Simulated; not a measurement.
# What other settings do to the phonons of SrHfO3 (model cell, started as cubic perovskite with Hf in the octahedra)

Aim: a phonon run on SrHfO3 (model cell, started as cubic perovskite with Hf in the octahedra) at the usual settings, then tests of other inputs against it.

Method: DFT PBEsol, scalar-relativistic, plane waves, PAW; PAW set soft_1.

The structure was built from a prototype and need not be the compound's stable phase.

## 1. The structure

Symmetry: Pm-3m, No. 221, cubic system. The conventional cell has a = 4.106 Å, b = 4.106 Å, c = 4.106 Å, α = 90.00°, β = 90.00°, γ = 90.00°. Nearest to Sr lie 12 O at 2.90 Å. Hf has 6 O at 2.05 Å nearest. Nearest to O lie 2 Hf at 2.05 Å and 4 Sr at 2.90 Å. Farther neighbours and most contacts between anions are not listed.

## 2. Linear response at the zone centre

The cell comes from relaxations at this level that are not shown. The zone centre comes first: it holds the modes that light can see, as far as symmetry allows. The response to a homogeneous field gives the Born charges and the dielectric tensor.

The input, input.yaml:

```yaml
crystal:
  lattice:
    - [4.1062890954, 0.0, 0.0]
    - [0.0, 4.1062890954, 0.0]
    - [0.0, 0.0, 4.1062890954]
  atoms:
    - { symbol: Sr, position: [0.0, 0.0, 0.0] }
    - { symbol: Hf, position: [0.5, 0.5, 0.5] }
    - { symbol: O, position: [0.5, 0.5, 0.0] }
    - { symbol: O, position: [0.5, 0.0, 0.5] }
    - { symbol: O, position: [0.0, 0.5, 0.5] }
kpoints:
  mp_grid: { grid: [8, 8, 8] }
hamiltonian:
  xc: pbesol
  pseudopotentials: { kind: paw, paw: { folder: soft_1 }, xc_functional: pbe }
scf:
  occupations: { method: fixed }
output:
  eigenvalues: true
phonons:
  method: dfpt
  dielectric: true
  rigid_motions: translations
```

Command:

```bash
$ dft run input.yaml --threads 4 --pin off --max-ram 16384MiB --backend cpu --events-out ev --progress --plain --runs-dir out
```

Numbers of over 12 decimals in the logs are rounded to 6 here.

Log:

```text
Engine: dft, aarch64-unknown-linux-gnu
Pseudopotentials: kind: paw
Pseudopotential: Sr, paw, valence charge 10, recommended cutoff 420 eV (normal), soft_1/Sr.paw
Pseudopotential: Hf, paw, valence charge 26, recommended cutoff 420 eV (normal), soft_1/Hf.paw
Pseudopotential: O, paw, valence charge 6, recommended cutoff 420 eV (normal), soft_1/O.paw
Functional definition: PBEsol
  exchange = pbesol_x
  correlation = pbesol_c
Crystal: 5 atoms, lattice volume = 69.239 Å³
Basis set: ecut = 420 eV, 1357 PW (Γ), exchange–correlation on 60×60×60 points (8 copies of the dense FFT grid, shifted against one another)
Bands: 33, of which v1, the nominal top of the filled ones, is band 27 counted from 1 (26 counted from 0)
Symmetry: 48 space group operations
k-points: 170 of 512 (irreducible under 2 space group operations, time reversal used)
Non-local potential: Sr, projectors of the file, l = 0: 3, l = 1: 2, l = 2: 2
Non-local potential: Hf, projectors of the file, l = 0: 3, l = 1: 2, l = 2: 2, l = 3: 3
Non-local potential: O, projectors of the file, l = 0: 2, l = 1: 2, l = 2: 1
PAW form: soft (Blöchl's): semilocal exchange-correlation on the pseudo side does not see the compensation charge
PAW frozen core: Sr, regenerated for the run's functional, and the local potential with it (the file was generated under x = pbe(κ = 0.804, μ = 0.219515), c = pbe(β = 0.066725))
PAW frozen core: Hf, regenerated for the run's functional, and the local potential with it (the file was generated under x = pbe(κ = 0.804, μ = 0.219515), c = pbe(β = 0.066725))
PAW frozen core: O, regenerated for the run's functional, and the local potential with it (the file was generated under x = pbe(κ = 0.804, μ = 0.219515), c = pbe(β = 0.066725))
PAW one-centre angular grid: Sr, 110 points (default); XC on 64 Gauss nodes
PAW one-centre angular grid: Hf, 590 points (default); XC on 64 Gauss nodes
PAW one-centre angular grid: O, 110 points (default); XC on 64 Gauss nodes
Initial density: superposition of atomic densities (chi_scale 0.1, normalization cell, long waves kept (reshape's long-wave potential 0.00 eV rms))
Initial wavefunctions: pseudopotential atomic-orbital guess
Functional: x = pbesol(κ = 0.804, μ = 0.123457), c = pbesol(β = 0.046)
SCF iter   1: F=—  HF=-20784.020055 eV  |F-HF|=—  |Δ(HF+E_count)|=         —  Δρ=9.19e-2  dr2=4.77e0  ethr=3.10e-3  ⟨swp⟩=5.1  Hψ=21131  notcnv=0  defer=519
preconditioner: auto → Resta (q_TF=auto, 2.618 Å⁻¹)  ε∞=4.7  [insulator: Δε(μ)=2.194 eV  Ē_g=15.449 eV  n_scr=18 (ndim 8)  ℏωp=29.6 eV  f_vac=0.000  ε∞_Penn≈4.7]
SCF iter   2: F=—  HF=-20782.961162 eV  |F-HF|=—  |Δ(HF+E_count)|=    1.06e0  Δρ=3.39e-2  dr2=6.99e-1  ethr=3.10e-3  ⟨swp⟩=2.8  Hψ=12531  notcnv=0  defer=536
SCF iter   3: F=—  HF=-20782.799263 eV  |F-HF|=—  |Δ(HF+E_count)|=   1.62e-1  Δρ=1.88e-2  dr2=2.10e-1  ethr=1.29e-3  ⟨swp⟩=2.0  Hψ=8508  notcnv=0  defer=581
SCF iter   4: F=—  HF=-20782.772929 eV  |F-HF|=—  |Δ(HF+E_count)|=   2.63e-2  Δρ=6.12e-3  dr2=1.36e-2  ethr=3.88e-4  ⟨swp⟩=3.1  Hψ=10670  notcnv=0  defer=639
SCF iter   5: F=—  HF=-20782.779738 eV  |F-HF|=—  |Δ(HF+E_count)|=   6.81e-3  Δρ=2.41e-3  dr2=3.42e-3  ethr=2.51e-5  ⟨swp⟩=2.0  Hψ=9429  notcnv=0  defer=667
SCF iter   6: F=—  HF=-20782.780308 eV  |F-HF|=—  |Δ(HF+E_count)|=   5.70e-4  Δρ=4.07e-4  dr2=1.16e-4  ethr=6.33e-6  ⟨swp⟩=2.2  Hψ=10292  notcnv=0  defer=667
SCF iter   7: F=—  HF=-20782.780469 eV  |F-HF|=—  |Δ(HF+E_count)|=   1.61e-4  Δρ=1.60e-4  dr2=1.90e-5  ethr=2.16e-7  ⟨swp⟩=2.0  Hψ=9930  notcnv=0  defer=604
SCF iter   8: F=—  HF=-20782.780489 eV  |F-HF|=—  |Δ(HF+E_count)|=   1.98e-5  Δρ=5.25e-5  dr2=2.23e-6  ethr=3.52e-8  ⟨swp⟩=2.0  Hψ=9656  notcnv=0  defer=430
SCF iter   9: F=—  HF=-20782.780490 eV  |F-HF|=—  |Δ(HF+E_count)|=   1.31e-6  Δρ=1.11e-5  dr2=1.12e-7  ethr=4.13e-9  ⟨swp⟩=2.3  Hψ=9432  notcnv=0  defer=355
SCF iter  10: F=—  HF=-20782.780490 eV  |F-HF|=—  |Δ(HF+E_count)|=   3.17e-9  Δρ=1.63e-6  dr2=1.35e-9  ethr=2.08e-10  ⟨swp⟩=2.1  Hψ=9072  notcnv=0  defer=356
SCF iter  11: F=-20782.780490 eV  HF=-20782.780490 eV  |F-HF|=3.64e-12  |Δ(HF+E_count)|=  6.22e-10  Δρ=2.48e-7  dr2=3.00e-11  ethr=1.00e-12  ⟨swp⟩=15.6  Hψ=47123  notcnv=0
SCF 1 converged in 11 iterations: F = -20782.780490 eV  dr2 = 3.00e-11
  greatest PAW one-centre occupation: 0.999 electrons in one spin orbital (limit 2), on the Hf atom at site 1 (counted from 0), in its partial waves of l = 0
DFPT response loops at Γ: preconditioner auto → none (the input reference at scf.mixing.eps_inf says where Resta's filter doesn't serve); β = 0.50; Broyden in place of MSR1
SCF converged after 11 iterations
Free energy (F): -20782.780490 eV
Harris-Foulkes:  -20782.780490 eV  (|F-HF|=3.64e-12)
Internal energy: -20782.780490 eV  (E = F + TS)
E sigma→0 (E₀):  -20782.780490 eV
Fermi energy:    10.344954 eV
--- Per-component energies (eV) ---
  E_band       = -152.109266
  E_kinetic    = 1145.111047
  E_local      = -9516.775196  (includes V_loc(G=0)·N_el)
  E_nonlocal   = 464.287160
  E_hartree    = 4341.771135
  E_xc         = -651.961511
  E_vxc        = -684.173249  (∫ρ·V_xc dr)
  E_paw        = -10692.053190  (= ΣΔE_a)
  E_vpaw       = -244.103658  (= ΣTr[D̂ρ^β])
  E_aug_tail   = 0.002306  (compensation charges beyond the density's cutoff)
  E_ewald      = -5874.653509
  E_core_change = 1.491268  (= ΣΔE_core)
  E_smearing   = -0.000000  (= −TS)
  E_closure    = 0.000000  (closes the sum)
  Σ components = -20782.780490   (vs F -20782.780490, Δ=0.00e0)
--- Band table (eV; the first three rows and the last of 170) ---
  k-point 0: bands = [... 23 lower, 9.3641, 10.1688, 10.1688, 10.1688, 14.0688, 14.0688, 14.0688, 14.9097, ... 2 higher]
  k-point 1: bands = [... 23 lower, 9.2506, 9.6536, 10.1139, 10.1139, 14.1370, 14.4582, 14.4582, 15.2568, ... 2 higher]
  k-point 2: bands = [... 23 lower, 8.8338, 9.0007, 10.0325, 10.0325, 14.3197, 15.3857, 15.3857, 15.9444, ... 2 higher]
  k-point 169: bands = [... 23 lower, 6.8127, 10.3450, 10.3450, 10.3450, 16.5495, 16.5495, 16.5495, 18.6045, ... 2 higher]
--- Phonons (Γ-DFPT): 4 representative perturbations + reference, on 170 of 512 k-points (Σ response iterations 15) ---
  k mesh reduced under 2 symmetry operations, with k and −k counted as one. Each operation leaves every solved perturbation unchanged. A smaller set is not considered because the run solves the response to a homogeneous field
  ASR residual: 8.450e-5 → 0.000e0 eV/Å²; symmetrization residual: 2.754e-5 eV/Å²
  ASR residual per site (eV/Å²): 3.74e-5 8.45e-5 5.65e-5 5.65e-5 5.65e-5
  Γ frequencies (cm⁻¹): -58.75 -58.75 -58.75 0.00 0.00 0.00 120.15 120.15 120.15 179.47 179.47 179.47 587.67 587.67 587.67
  ε∞ (high-frequency dielectric tensor):
        4.471603    -0.000000     0.000000
        0.000000     4.471603     0.000000
        0.000000     0.000000     4.471603
  softest optical mode at Γ: -58.75 cm⁻¹; the repairs (sum rule, projections) moved no ω² at Γ by more than (2.83 cm⁻¹)²
  Born effective charges Z* (e; rows j = field, columns β = displacement):
    site 0:
         2.58945    0.00000    0.00000
        -0.00000    2.58945    0.00000
         0.00000    0.00000    2.58945
    site 1:
         5.76729    0.00000    0.00000
         0.00000    5.76729    0.00000
         0.00000    0.00000    5.76729
    site 2:
        -1.85668    0.00000    0.00000
        -0.00000   -1.85668    0.00000
         0.00000    0.00000   -4.64338
    site 3:
        -1.85668    0.00000    0.00000
        -0.00000   -4.64338    0.00000
         0.00000    0.00000   -1.85668
    site 4:
        -4.64338    0.00000    0.00000
         0.00000   -1.85668    0.00000
         0.00000    0.00000   -1.85668
  Z* charge neutrality: 5.042e-5 e pre-enforcement
  k-mesh period / interband length: 32.9 Å / 1.59 Å = 20.67 at k = (0.0000, 0.0000, 0.0000), direct gap 3.900 eV — 14 or more, which is no proof of convergence
  optical modes at Γ without the LO–TO term, one row a degenerate level:
      ω (cm⁻¹)  modes    IR ((D/Å)²/amu)
        -58.75      3            39.8074
        120.15      3             0.0000
        179.47      3            36.2262
        587.67      3            65.2607
  optical modes at Γ + LO–TO along q̂ = [1.0000, 0.0000, 0.0000]:
      ω (cm⁻¹)  modes    IR ((D/Å)²/amu)
        -58.75      2            26.5383
        112.27      1             0.2536
        120.15      3             0.0000
        179.47      2            24.1508
        348.11      1             7.4916
        587.67      2            43.5071
        751.52      1            39.3529
  optical modes at Γ + LO–TO along q̂ = [0.0000, 1.0000, 0.0000]:
      ω (cm⁻¹)  modes    IR ((D/Å)²/amu)
        -58.75      2            26.5383
        112.27      1             0.2536
        120.15      3             0.0000
        179.47      2            24.1508
        348.11      1             7.4916
        587.67      2            43.5071
        751.52      1            39.3529
  optical modes at Γ + LO–TO along q̂ = [0.0000, 0.0000, 1.0000]:
      ω (cm⁻¹)  modes    IR ((D/Å)²/amu)
        -58.75      2            26.5383
        112.27      1             0.2536
        120.15      3             0.0000
        179.47      2            24.1508
        348.11      1             7.4916
        587.67      2            43.5071
        751.52      1            39.3529
```

Wall time 90 s (4 threads of Arm Neoverse V1, shared host); peak memory 1.7 GiB.

In the SCF lines HF is the Harris–Foulkes energy and dr2 the Hartree energy of the density residual, in eV; the loop may stop once dr2 is under the threshold and the program's other checks hold. Hψ counts applications of the Hamiltonian.

Numbers from this step:

```
gap on the k-mesh                                       : 3.724 eV
volume per atom                                         : 13.85 Å³
sum-rule residual before enforcement                    : 8.45e-5 eV/Å²
miss of the charge sum rule                             : 5.04e-5 e
point group                                             : m-3m
highest optical mode at the zone centre (no LO-TO term) : 587.7 cm⁻¹
lowest optical zone-centre mode                         : -58.75 cm⁻¹
mean high-frequency dielectric constant                 : 4.472
largest Born charge (third of the trace)                : 5.767 e
top of the zone-centre spectrum with the field          : 751.5 cm⁻¹
```

Without the LO-TO term. Patterns of degenerate modes are one choice out of their space. Modes at Γ, with each element's share of the kinetic energy (negative means imaginary):

```csv
mode,frequency (cm⁻¹),symmetry,Sr %,Hf %,O %
1,-58.8,T1u,54,4,43
2,-58.8,T1u,54,4,43
3,-58.8,T1u,54,4,43
4,0.0,acoustic,28,57,15
5,0.0,acoustic,28,57,15
6,0.0,acoustic,28,57,15
7,120.2,T2u,0,0,100
8,120.2,T2u,0,0,100
9,120.2,T2u,0,0,100
10,179.5,T1u,18,38,44
11,179.5,T1u,18,38,44
12,179.5,T1u,18,38,44
13,587.7,T1u,0,2,98
14,587.7,T1u,0,2,98
15,587.7,T1u,0,2,98
```

Displacements in mode 2 (-58.8 cm⁻¹), the largest set to 1:
```
Sr1  0.00 -0.33  0.71
Hf2  0.00  0.06 -0.13
O3   0.00  0.47 -0.45
O4   0.00  0.21 -1.00
O5   0.00  0.47 -1.00
```

Displacements in mode 7 (120.2 cm⁻¹), the largest set to 1:
```
Sr1  0.00  0.00  0.00
Hf2  0.00  0.00  0.00
O3   0.00  0.74  0.00
O4   0.00  0.00 -1.00
O5   0.00 -0.74  1.00
```

Before it was imposed, the acoustic sum rule was missed by 8.5e-5 eV/Å² and the charge sum rule by 5.0e-5 e. Small misses are needed for a sound result but don't prove that mesh and cutoff are converged. The lowest optical mode is imaginary, 58.8i cm⁻¹, so the energy falls along it.

[end of part 1 of 2]

[Logs are printed without paths, hosts, clocks, repeated set-up lines and the standing remarks that a program may print on its own settings, such as how far it seeks lower states.]

[Hosts, paths, dates, database ids (printed as entryN), source tags and the programs' standing remarks are cut or masked in the printed files.]
